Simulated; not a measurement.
# The In2Te2 monolayer under a gate

Wanted: Fermi level and gate voltage of the In2Te2 monolayer as it is charged.

Method: plane-wave DFT, PBE-D3(BJ), built-in PAW.

## Step 1: Set-up

The cell holds 4 atoms: 2 Te and 2 In. Cell: a = 4.415 Å, b = 4.415 Å, c = 41.599 Å, α = 90.0°, β = 90.0°, γ = 120.0°. Vacuum lies along c.

## Step 2: Relaxing the slab

The starting cell is a guess, so the in-plane lattice and the atoms are relaxed first, with the slab cut off from its images along the normal.

Contents of input.yaml:

```yaml
crystal:
  lattice:
    - [4.4148, 0.0, 0.0]
    - [-2.2074, 3.8233289526, 0.0]
    - [0.0, 0.0, 41.5993335024]
  atoms:
    - { symbol: Te, position: [0.3333333333, 0.6666666667, 0.4363050672] }
    - { symbol: In, position: [0.0, 0.0, 0.4658648377] }
    - { symbol: In, position: [0.0, 0.0, 0.5341351623] }
    - { symbol: Te, position: [0.3333333333, 0.6666666667, 0.5636949328] }
  periodic: [true, true, false]
kpoints:
  mp_grid: { grid: [12, 12, 1] }
hamiltonian:
  xc: pbe
  dispersion: d3bj
scf:
  occupations: { method: fermi_dirac, width: 0.05 }
  convergence: { dr2_threshold: 1.0e-09 }
relax:
  f_tol: 0.004
  max_steps: 90
  cell: {}
output:
  write_potential: true
  write_density: true
  volumetric_format: npy
```

The run is started by

```bash
dft run input.yaml --threads 4 --pin off --max-ram 16384MiB --backend cpu --events-out ev --progress --plain --runs-dir out
```

Numbers of over 12 decimals in the logs are rounded to 6 here.

The program printed:

```text
Warning: relax.cell: scf.convergence.dr2_threshold = 1e-9 eV is looser than the 1.7088933818e-10 eV advised for a relaxation that steers and ends on the stress (1e-10 eV for each atom of the cell: 4, times the square of relax.cell.stress_2d_tol = 0.05 N/m over 15.3 Å (the atoms' height at the walk's start and 5 Å past either face), 3.268e-2 GPa, over a crystal's default 0.05). What an SCF threshold leaves in a stress goes as its square root, and in the free energy as the threshold itself, and one threshold admits the most on a small cell: [figures from the program's tests cut] Set scf.convergence.dr2_threshold to 1.7088933818e-10 eV or tighter. [rest of the remark cut]
Engine: dft, x86_64-unknown-linux-gnu
Pseudopotentials: kind: paw
Pseudopotential: Te, paw, valence charge 16, recommended cutoff 420 eV (normal), Te.paw
Pseudopotential: In, paw, valence charge 13, recommended cutoff 420 eV (normal), In.paw
Functional definition: PBE
  parameter kappa = 0.804
  parameter beta = 0.066725
  exchange = pbe_x(kappa = kappa, mu = beta*pi^2/3)
  correlation = pbe_c(beta = beta)
Crystal: 4 atoms, lattice volume = 702.165 Å³
Basis set: ecut = 420 eV, 13837 PW (Γ), exchange–correlation on 60×60×576 points (8 copies of the dense FFT grid, shifted against one another)
Bands: 35, of which v1, the nominal top of the filled ones, is band 29 counted from 1 (28 counted from 0)
Symmetry: 12 space group operations
Space group: P-6m2 (ITA 187), of the structure as read, at distance tolerance 8.9e-5 Å
k-points: 19 of 144 (time reversal used)
Non-local potential: Te, projectors of the file, l = 0: 2, l = 1: 2, l = 2: 2, l = 3: 2
Non-local potential: In, projectors of the file, l = 0: 2, l = 1: 2, l = 2: 2, l = 3: 2
PAW form: soft (Blöchl's): semilocal exchange-correlation on the pseudo side does not see the compensation charge
PAW one-centre angular grid: Te, 590 points (default); XC on 64 Gauss nodes
PAW one-centre angular grid: In, 590 points (default); XC on 64 Gauss nodes
Initial density: superposition of atomic densities (neutral atoms: chi_scale 0, normalization atom), corrected by the library's trained network
Initial wavefunctions: pseudopotential atomic-orbital guess
Functional: x = pbe(κ = 0.804, μ = 0.219515), c = pbe(β = 0.066725)
SCF iter   1: F=—  HF=-25157.807766 eV  |F-HF|=—  |Δ(HF+E_count)|=         —  Δρ=9.54e-4  dr2=9.93e-3  ethr=1.77e-3  ⟨swp⟩=13.2  Hψ=4199  notcnv=0
preconditioner: auto → Resta (q_TF=auto, 1.800 Å⁻¹)  ε∞=1.4  [insulator: Δε(μ)=0.876 eV  Ē_g=13.185 eV  σ=0.050 eV  W_gap=1.00  n_scr=76 (ndim 8)  ℏωp=8.6 eV  f_vac=0.773  D(μ)=0.00/eV (n_scr^D=0)  ε∞_Penn≈1.4  vacuum switching on, ρ_ref=1.3e-2 e/Å³]
SCF iter   2: F=—  HF=-25157.806448 eV  |F-HF|=—  |Δ(HF+E_count)|=   1.32e-3  Δρ=3.94e-4  dr2=1.87e-3  ethr=1.71e-5  ⟨swp⟩=4.0  Hψ=1951  notcnv=0  defer=15
SCF iter   3: F=—  HF=-25157.807157 eV  |F-HF|=—  |Δ(HF+E_count)|=   7.09e-4  Δρ=1.87e-4  dr2=9.49e-4  ethr=3.23e-6  ⟨swp⟩=2.7  Hψ=1075  notcnv=0  defer=15
SCF iter   4: F=—  HF=-25157.807283 eV  |F-HF|=—  |Δ(HF+E_count)|=   1.26e-4  Δρ=7.01e-5  dr2=1.10e-4  ethr=1.64e-6  ⟨swp⟩=3.7  Hψ=1314  notcnv=0  defer=15
SCF iter   5: F=—  HF=-25157.807302 eV  |F-HF|=—  |Δ(HF+E_count)|=   1.92e-5  Δρ=2.70e-5  dr2=6.10e-6  ethr=1.90e-7  ⟨swp⟩=2.8  Hψ=1156  notcnv=0  defer=15
SCF iter   6: F=—  HF=-25157.807328 eV  |F-HF|=—  |Δ(HF+E_count)|=   2.55e-5  Δρ=7.20e-6  dr2=3.88e-7  ethr=1.05e-8  ⟨swp⟩=2.5  Hψ=1262  notcnv=0  defer=15
SCF iter   7: F=—  HF=-25157.807444 eV  |F-HF|=—  |Δ(HF+E_count)|=   1.16e-4  Δρ=1.67e-6  dr2=3.13e-8  ethr=6.70e-10  ⟨swp⟩=3.8  Hψ=1587  notcnv=0  defer=15
SCF iter   8: F=-25157.807444 eV  HF=-25157.807444 eV  |F-HF|=2.64e-9  |Δ(HF+E_count)|=   2.93e-8  Δρ=3.01e-7  dr2=6.81e-10  ethr=1.72e-12  ⟨swp⟩=10.6  Hψ=5740  notcnv=0
SCF 1 converged in 8 iterations: F = -25157.807444 eV  dr2 = 6.81e-10
  greatest PAW one-centre occupation: 0.998 electrons in one spin orbital (limit 2), on the Te atom at site 3 (counted from 0), in its partial waves of l = 2
relax step   1: F+E_penalty+E_count = -25157.80744424 eV  Δ(F+E_penalty+E_count) = +0.000e0 eV  max|allowed force component| = 7.631e-1 eV/Å  Δτ_max = 0.0000 Å  P = +0.374 N/m  Ω = 702.165 Å³  fix = [c, alpha, beta]  reactions: c +0.000 N/m  (8 SCF iters, accepted)
Crystal: 4 atoms, lattice volume = 690.110 Å³
Basis set: ecut = 420 eV, 13609 PW (Γ), exchange–correlation on 60×60×576 points (8 copies of the dense FFT grid, shifted against one another)
Initial density: handed on by an earlier stage of this run
Initial wavefunctions: those handed on with the density
iter 1 solved again at ethr=1.82e-4 eV; its pass at ethr=3.10e-3 eV (dr2=1.06e-1 eV) is discarded
SCF iter   1: F=—  HF=-25157.822144 eV  |F-HF|=—  |Δ(HF+E_count)|=         —  Δρ=2.96e-3  dr2=1.07e-1  ethr=1.82e-4  ⟨swp⟩=2.3  Hψ=4832  notcnv=0
preconditioner: auto → Resta (q_TF=auto, 1.806 Å⁻¹)  ε∞=1.5  [insulator: Δε(μ)=1.603 eV  Ē_g=12.940 eV  σ=0.050 eV  W_gap=1.00  n_scr=76 (ndim 8)  ℏωp=8.7 eV  f_vac=0.764  D(μ)=0.00/eV (n_scr^D=0)  ε∞_Penn≈1.5  vacuum switching on, ρ_ref=1.2e-2 e/Å³]
SCF iter   2: F=—  HF=-25157.803960 eV  |F-HF|=—  |Δ(HF+E_count)|=   1.82e-2  Δρ=1.67e-3  dr2=5.67e-2  ethr=1.82e-4  ⟨swp⟩=4.0  Hψ=1262  notcnv=0
SCF iter   3: F=—  HF=-25157.797073 eV  |F-HF|=—  |Δ(HF+E_count)|=   6.89e-3  Δρ=9.62e-4  dr2=1.82e-2  ethr=9.78e-5  ⟨swp⟩=4.7  Hψ=1516  notcnv=0  defer=11
SCF iter   4: F=—  HF=-25157.794761 eV  |F-HF|=—  |Δ(HF+E_count)|=   2.31e-3  Δρ=4.57e-4  dr2=3.33e-3  ethr=3.13e-5  ⟨swp⟩=1.7  Hψ=797  notcnv=0  defer=12
SCF iter   5: F=—  HF=-25157.794400 eV  |F-HF|=—  |Δ(HF+E_count)|=   3.62e-4  Δρ=1.07e-4  dr2=9.05e-5  ethr=5.74e-6  ⟨swp⟩=2.3  Hψ=910  notcnv=0  defer=12
SCF iter   6: F=—  HF=-25157.794433 eV  |F-HF|=—  |Δ(HF+E_count)|=   3.33e-5  Δρ=2.45e-5  dr2=5.44e-6  ethr=1.56e-7  ⟨swp⟩=3.2  Hψ=1354  notcnv=0  defer=12
SCF iter   7: F=—  HF=-25157.794548 eV  |F-HF|=—  |Δ(HF+E_count)|=   1.15e-4  Δρ=7.45e-6  dr2=4.24e-7  ethr=9.38e-9  ⟨swp⟩=2.8  Hψ=1166  notcnv=0  defer=11
SCF iter   8: F=—  HF=-25157.794548 eV  |F-HF|=—  |Δ(HF+E_count)|=   1.09e-7  Δρ=1.75e-6  dr2=3.14e-8  ethr=7.31e-10  ⟨swp⟩=3.2  Hψ=1369  notcnv=0  defer=11
SCF iter   9: F=—  HF=-25157.794548 eV  |F-HF|=—  |Δ(HF+E_count)|=   3.59e-9  Δρ=7.05e-7  dr2=8.80e-9  ethr=5.42e-11  ⟨swp⟩=2.9  Hψ=1262  notcnv=0  defer=11
SCF iter  10: F=-25157.794548 eV  HF=-25157.794548 eV  |F-HF|=2.73e-10  |Δ(HF+E_count)|=  8.84e-10  Δρ=2.01e-7  dr2=3.97e-10  ethr=1.72e-12  ⟨swp⟩=8.5  Hψ=4927  notcnv=0
SCF 2 converged in 10 iterations: F = -25157.794548 eV  dr2 = 3.97e-10
[...]
SCF iter   5: F=—  HF=-25157.894773 eV  |F-HF|=—  |Δ(HF+E_count)|=   1.12e-4  Δρ=5.10e-5  dr2=1.55e-5  ethr=1.42e-6  ⟨swp⟩=2.5  Hψ=1076  notcnv=0
SCF iter   6: F=—  HF=-25157.894755 eV  |F-HF|=—  |Δ(HF+E_count)|=   1.85e-5  Δρ=1.27e-5  dr2=8.26e-7  ethr=2.68e-8  ⟨swp⟩=3.2  Hψ=1424  notcnv=0
SCF iter   7: F=—  HF=-25157.894870 eV  |F-HF|=—  |Δ(HF+E_count)|=   1.16e-4  Δρ=7.77e-6  dr2=3.37e-7  ethr=1.42e-9  ⟨swp⟩=2.8  Hψ=1310  notcnv=0
SCF iter   8: F=—  HF=-25157.894870 eV  |F-HF|=—  |Δ(HF+E_count)|=   1.37e-7  Δρ=1.31e-6  dr2=7.38e-9  ethr=5.82e-10  ⟨swp⟩=2.4  Hψ=1230  notcnv=0
SCF iter   9: F=—  HF=-25157.894870 eV  |F-HF|=—  |Δ(HF+E_count)|=   2.71e-9  Δρ=4.69e-7  dr2=1.28e-9  ethr=1.72e-12  ⟨swp⟩=12.4  Hψ=5069  notcnv=0
SCF iter  10: F=-25157.894870 eV  HF=-25157.894870 eV  |F-HF|=4.37e-11  |Δ(HF+E_count)|=  3.89e-10  Δρ=9.47e-8  dr2=5.26e-11  ethr=1.72e-12  ⟨swp⟩=9.0  Hψ=3885  notcnv=0
SCF 3 converged in 10 iterations: F = -25157.894870 eV  dr2 = 5.26e-11
  greatest PAW one-centre occupation: 0.998 electrons in one spin orbital (limit 2), on the Te atom at site 0 (counted from 0), in its partial waves of l = 2
relax step   3: F+E_penalty+E_count = -25157.89486998 eV  Δ(F+E_penalty+E_count) = -8.743e-2 eV  max|allowed force component| = 7.965e-2 eV/Å  Δτ_max = 0.0968 Å  P = -0.723 N/m  Ω = 693.703 Å³  energy of the carried Pulay correction = +3.302e-4 eV  fix = [c, alpha, beta]  reactions: c -0.000 N/m  (10 SCF iters, accepted)
[...]
relax step   4: F+E_penalty+E_count = -25157.90914933 eV  Δ(F+E_penalty+E_count) = -1.428e-2 eV  max|allowed force component| = 5.667e-2 eV/Å  Δτ_max = 0.0478 Å  P = -0.562 N/m  Ω = 680.748 Å³  energy of the carried Pulay correction = +8.489e-4 eV  fix = [c, alpha, beta]  reactions: c -0.000 N/m  (9 SCF iters, accepted)
[...]
relax step   5: F+E_penalty+E_count = -25157.91332559 eV  Δ(F+E_penalty+E_count) = -4.176e-3 eV  max|allowed force component| = 3.699e-2 eV/Å  Δτ_max = 0.0102 Å  P = -0.164 N/m  Ω = 671.838 Å³  energy of the carried Pulay correction = +1.215e-3 eV  fix = [c, alpha, beta]  reactions: c -0.000 N/m  (8 SCF iters, accepted)
[...]
relax step   6: F+E_penalty+E_count = -25157.91375649 eV  Δ(F+E_penalty+E_count) = -4.309e-4 eV  max|allowed force component| = 5.845e-4 eV/Å  Δτ_max = 0.0043 Å  P = -0.010 N/m  Ω = 670.171 Å³  energy of the carried Pulay correction = +1.285e-3 eV  fix = [c, alpha, beta]  reactions: c -0.000 N/m  (6 SCF iters, accepted)
Initial wavefunctions: pseudopotential atomic-orbital guess (no wavefunctions were taken with the density)
iter 1 solved again at ethr=7.00e-7 eV; its pass at ethr=3.10e-3 eV (dr2=4.06e-4 eV) is discarded
SCF iter   1: F=—  HF=-25157.912583 eV  |F-HF|=—  |Δ(HF+E_count)|=         —  Δρ=3.00e-5  dr2=1.04e-6  ethr=7.00e-7  ⟨swp⟩=6.0  Hψ=6947  notcnv=0
preconditioner: auto → Resta (q_TF=auto, 1.815 Å⁻¹)  ε∞=1.5  [insulator: Δε(μ)=1.620 eV  Ē_g=13.129 eV  σ=0.050 eV  W_gap=1.00  n_scr=78 (ndim 8)  ℏωp=8.8 eV  f_vac=0.767  D(μ)=0.00/eV (n_scr^D=0)  ε∞_Penn≈1.5  vacuum switching on, ρ_ref=1.3e-2 e/Å³]
SCF iter   2: F=—  HF=-25157.912518 eV  |F-HF|=—  |Δ(HF+E_count)|=   6.52e-5  Δρ=1.38e-5  dr2=2.14e-7  ethr=1.80e-9  ⟨swp⟩=3.9  Hψ=1677  notcnv=0
SCF iter   3: F=—  HF=-25157.912519 eV  |F-HF|=—  |Δ(HF+E_count)|=   3.31e-7  Δρ=2.90e-6  dr2=9.57e-9  ethr=3.69e-10  ⟨swp⟩=3.0  Hψ=1334  notcnv=0
SCF iter   4: F=—  HF=-25157.912519 eV  |F-HF|=—  |Δ(HF+E_count)|=   1.89e-8  Δρ=3.73e-7  dr2=2.56e-9  ethr=1.72e-12  ⟨swp⟩=17.8  Hψ=5768  notcnv=0
SCF iter   5: F=—  HF=-25157.912519 eV  |F-HF|=—  |Δ(HF+E_count)|=  4.73e-11  Δρ=2.25e-7  dr2=1.32e-9  ethr=1.72e-12  ⟨swp⟩=9.7  Hψ=3843  notcnv=0
SCF iter   6: F=-25157.912519 eV  HF=-25157.912519 eV  |F-HF|=1.46e-11  |Δ(HF+E_count)|=  1.42e-10  Δρ=9.61e-8  dr2=1.43e-10  ethr=1.72e-12  ⟨swp⟩=8.4  Hψ=3400  notcnv=0
SCF 7 converged in 6 iterations: F = -25157.912519 eV  dr2 = 1.43e-10
relax step   7: F+E_penalty+E_count = -25157.91251856 eV  Δ(F+E_penalty+E_count) = +1.238e-3 eV  max|allowed force component| = 4.912e-4 eV/Å  Δτ_max = 0.0000 Å  P = -0.013 N/m  Ω = 670.171 Å³  fix = [c, alpha, beta]  reactions: c -0.000 N/m  stress off target by 1.31e-2 N/m on what of the cell is left free  SCF on the basis re-selected at this cell (its energy is not comparable with the rows above)  (6 SCF iters)
basis re-selected at this cell: Δ(F+E_penalty+E_count) = +1.238e-3 eV, ΔP = -0.003 N/m vs the last step (what re-selecting the basis moved, of the pressure what is left beyond the Pulay correction that the steps carried, after the strain that the cell walked since its last selection, with what the two solves' SCF thresholds leave and, on support functions, any second-order correction that the steps lacked; it is no m [...]
WARN: The output density's exchange-correlation potential varies sharply where the density is thin. Do not read a vacuum level from v_tot or v_xc, or from such a field of the output density. On a cell that repeats whose density bears no net charge and no dipole along the vacuum's axis use v_es (v_loc + v_h of the components); under efield.dipole_correction with no amplitude use v_es + v_field, which holds any externa [...]
SCF converged after 6 iterations
Free energy (F): -25157.912519 eV
Harris-Foulkes:  -25157.912519 eV  (|F-HF|=1.46e-11)
Internal energy: -25157.912519 eV  (E = F + TS)
E sigma→0 (E₀):  -25157.912519 eV
Entropy (-TS):   -0.000000 eV (-0.000 meV/atom)
Fermi energy:    -4.602741 eV
--- Per-component energies (eV) ---
  E_band       = -1385.431683
  E_kinetic    = 845.325165
  E_local      = -151379.745234  (includes V_loc(G=0)·N_el)
  E_nonlocal   = 113.619758
  E_hartree    = 75403.678159
  E_xc         = -678.226546
  E_vxc        = -405.416540  (∫ρ·V_xc dr)
  E_paw        = -17634.364325  (= ΣΔE_a)
  E_vpaw       = -1366.572890  (= ΣTr[D̂ρ^β])
  E_aug_tail   = -0.000312  (compensation charges beyond the density's cutoff)
  E_ewald      = 68172.760234
  E_disp       = -0.959418  (pairwise vdW)
  E_smearing   = -0.000000  (= −TS)
  E_closure    = -0.000000  (closes the sum)
  Σ components = -25157.912519   (vs F -25157.912519, Δ=0.00e0)
--- Forces (eV/Å), atoms counted from 1 ---
  atom   1  Te     0.00000000    -0.00000000     0.00007963
  atom   2  In     0.00000000     0.00000000    -0.00049121
  atom   3  In     0.00000000     0.00000000     0.00049121
  atom   4  Te     0.00000000    -0.00000000    -0.00007963
  max |Σ_I F_I| component: 1.53e-17 eV/Å
--- 2D stress c σ (N/m, compression-positive) ---
       -0.013120      -0.000000      -0.000000
       -0.000000      -0.013120      -0.000000
        0.000000       0.000000       0.000000
  P = ½ c Tr σ = -0.0131 N/m
--- Band table (eV; the first three rows and the last of 19) ---
  k-point 0: bands = [... 25 lower, -5.7202, -5.6091, -5.6091, -5.5102, -3.8417, -2.9755, -1.5230, -1.5230, ... 2 higher]
  k-point 1: bands = [... 25 lower, -6.0500, -5.8189, -5.6951, -5.4626, -3.4692, -2.6107, -1.7664, -1.4229, ... 2 higher]
  k-point 2: bands = [... 25 lower, -6.7150, -6.0620, -5.9103, -5.4810, -3.0554, -2.6388, -1.5201, -1.2129, ... 2 higher]
  k-point 18: bands = [... 25 lower, -8.0128, -7.0584, -6.7578, -6.5522, -3.1474, -3.0371, -1.5481, -0.9944, ... 2 higher]
  the weakly bound empty levels are not read free of the cell's end (no_gap_told)
--- Relaxed structure (6 steps of the walk, 5 accepted, 1 SCFs on fresh bases) ---
  F+E_penalty+E_count = -25157.91251856 eV   max|allowed force component| = 4.912e-4 eV/Å   (the final SCF, on the basis selected at the relaxed cell)
  cell:  # Å, volume = 670.1710 Å³
    - [4.313048, 0.0, 0.0]
    - [-2.156524, 3.735209, 0.0]
    - [0.0, 0.0, 41.5993335024]
  atoms:
    - { symbol: Te, position: [0.333333, 0.666667, 0.432686] }
    - { symbol: In, position: [0, -2.7755575615628914e-17, 0.466479] }
    - { symbol: In, position: [0, -2.7755575615628914e-17, 0.533521] }
    - { symbol: Te, position: [0.333333, 0.666667, 0.567314] }
```

Elapsed: 81 s, on 4 threads of Intel Xeon Platinum 8259CL at 2.50GHz (Skylake/Cascade Lake), shared host; peak memory 1.2 GiB.

Step by step:

| step | energy less that of the first step (eV) | largest force component (eV/Å) | volume (Å³) |
| --- | --- | --- | --- |
| 1 | 0.0000 | 0.7631 | 702.16 |
| 2 | 0.0129 | 1.1835 | 690.11 |
| 3 | -0.0874 | 0.0796 | 693.70 |
| 4 | -0.1017 | 0.0567 | 680.75 |
| 5 | -0.1059 | 0.0370 | 671.84 |
| 6 | -0.1063 | 0.0006 | 670.17 |
| 7* | -0.1051 | 0.0005 | 670.17 |

Relaxation steps marked * repeat the geometry before them on a plane-wave basis chosen anew for their cell, so energy and pressure can jump there. Relaxation step 2 was tried and not accepted.

Forces are held to the 12 operations that the run works with; a distortion that breaks them can't arise in this run.

| cell as run | before | after | change |
| --- | --- | --- | --- |
| a (Å) | 4.415 | 4.313 | -2.3 % |
| b (Å) | 4.415 | 4.313 | -2.3 % |

The atoms that moved most (Å, along periodic axes as changes of fractional coordinates times the final cell, across vacuum about the mean position):

| atom | dx | dy | dz | length |
| --- | --- | --- | --- | --- |
| Te4 | 0.000 | 0.000 | 0.151 | 0.151 |
| Te1 | 0.000 | 0.000 | -0.151 | 0.151 |
| In3 | 0.000 | 0.000 | -0.026 | 0.026 |
| In2 | 0.000 | 0.000 | 0.026 | 0.026 |

The relaxed structure:

```cif
data_structure
_symmetry_space_group_name_H-M 'P 1'
_symmetry_Int_Tables_number 1
_cell_length_a 4.3130
_cell_length_b 4.3130
_cell_length_c 41.5993
_cell_angle_alpha 90.000
_cell_angle_beta 90.000
_cell_angle_gamma 120.000
_cell_volume 670.17
loop_
_atom_site_label
_atom_site_type_symbol
_atom_site_fract_x
_atom_site_fract_y
_atom_site_fract_z
_atom_site_occupancy
Te1 Te 0.33333 0.66667 0.43269 1
In2 In 0.00000 0.00000 0.46648 1
In3 In 0.00000 0.00000 0.53352 1
Te4 Te 0.33333 0.66667 0.56731 1
```

The lattice constant a goes from 4.415 to 4.313 Å.

[end of part 1 of 4]

[Logs are printed without paths, hosts, clocks, repeated set-up lines and the standing remarks that a program may print on its own settings, such as how far it seeks lower states.]

[Hosts, paths, dates, database ids (printed as entryN), source tags and the programs' standing remarks are cut or masked in the printed files.]

[Maps of the electrostatic potential energy from the program leave out the sawtooth potential of an applied field or a dipole correction, so their vacuum need not be flat; planar profiles and work functions include it.]
